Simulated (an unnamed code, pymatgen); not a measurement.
# What cell gives these lines?

Radiation: neutrons of λ = 1.594 Å. One phase. Its formula is ZrPbCl6. Its calculated density is 2.72 g/cm³.

Simulated with pymatgen: kinematic powder neutron diffraction, constant wavelength, bound coherent scattering lengths of natural elements, Lorentz factor 1/(sin² θ cos θ), nuclear scattering alone; isotropic B of 0.85 Å² (Pb), 1.1 Å² (Zr) and 0.94 Å² (Cl). Listed are lines of intensity 0.5 or more between 0° and 90°.

```
2θ (°)   d (Å)      I
14.737  6.2145    3.2
17.032  5.3819  100.0
28.432  3.2454    2.2
29.725  3.1072   51.2
34.456  2.6910   96.2
37.659  2.4694   12.1
38.676  2.4069   68.9
42.537  2.1972    0.7
45.256  2.0715   15.9
49.525  1.9028   88.8
51.959  1.8194    1.1
52.753  1.7940   46.4
58.096  1.6415    0.7
58.833  1.6227   32.0
61.727  1.5536   36.5
63.846  1.5072   14.8
64.544  1.4927   33.2
69.326  1.4013   21.9
72.649  1.3455   19.5
74.613  1.3150   16.9
75.264  1.3053   35.5
77.848  1.2685    2.1
79.769  1.2429    5.4
80.407  1.2347   14.1
82.947  1.2034   58.4
84.842  1.1815   10.2
85.473  1.1744   18.0
89.875  1.1284    2.6
```

Q: What are the crystal system, the lattice parameters and the possible space groups?

Take 1/d² = (2 sin θ/λ)² for each line. The values are whole multiples N of one number, 0.008631 Å⁻², so the metric is cubic with N = h² + k² + l².

| 2θ (°) | 1/d² (Å⁻²) | N | hkl | a = d√N (Å) |
| --- | --- | --- | --- | --- |
| 14.737 | 0.02589 | 3 | 111 | 10.7637 |
| 17.032 | 0.03452 | 4 | 200 | 10.7640 |
| 28.432 | 0.09494 | 11 | 311 | 10.7638 |
| 29.725 | 0.10358 | 12 | 222 | 10.7637 |
| 34.456 | 0.13810 | 16 | 400 | 10.7639 |
| 37.659 | 0.16399 | 19 | 331 | 10.7638 |
| 38.676 | 0.17263 | 20 | 420 | 10.7637 |
| 42.537 | 0.20714 | 24 | 422 | 10.7639 |
| 45.256 | 0.23304 | 27 | 511, 333 | 10.7638 |
| 49.525 | 0.27620 | 32 | 440 | 10.7638 |
| 51.959 | 0.30209 | 35 | 531 | 10.7639 |
| 52.753 | 0.31072 | 36 | 442, 600 | 10.7638 |
| 58.096 | 0.37114 | 43 | 533 | 10.7638 |
| 58.833 | 0.37977 | 44 | 622 | 10.7638 |

(The table shows the first 14 lines; the rest index alike.) Cell: a = 10.7638 Å; volume 1247.1 Å³.

All indices obey h, k, l all odd or all even, so the lattice is face-centred (F). The space group sets no further condition on zones or rows. Absences alone leave F23, Fm-3, F432, F-43m and Fm-3m; intensities must choose among them.

Z = ρV/(1.6605 M) = 2.72 × 1247.1/(1.6605 × 511.14) = 4.00, so Z = 4.

The pattern was computed from this structure, ZrPbCl6, Fm-3m (no. 225):

```csv
site,atom,x,y,z
4b,Pb,1/2,0,0
4a,Zr,0,0,0
24e,Cl,0,0,0.7697
```

A made-up structure: cell and coordinates come from a PBE relaxation of a made-up starting structure.

What the underlying runs cost (ZrPbCl6), all on 4 threads of Arm Neoverse V1, shared host:

| program | run | level | atoms | k-mesh | cutoff | wall time |
| --- | --- | --- | --- | --- | --- | --- |
| pymatgen | neutron powder pattern | – | – | – | – | 1.6 s |
| unnamed code | cell relaxation | PBE | 8 | 5×5×5 | 420 eV | 12 s |

[Logs are printed without paths, hosts, clocks, repeated set-up lines and the standing remarks that a program may print on its own settings, such as how far it seeks lower states.]

[A formula made up here can match a known compound.]
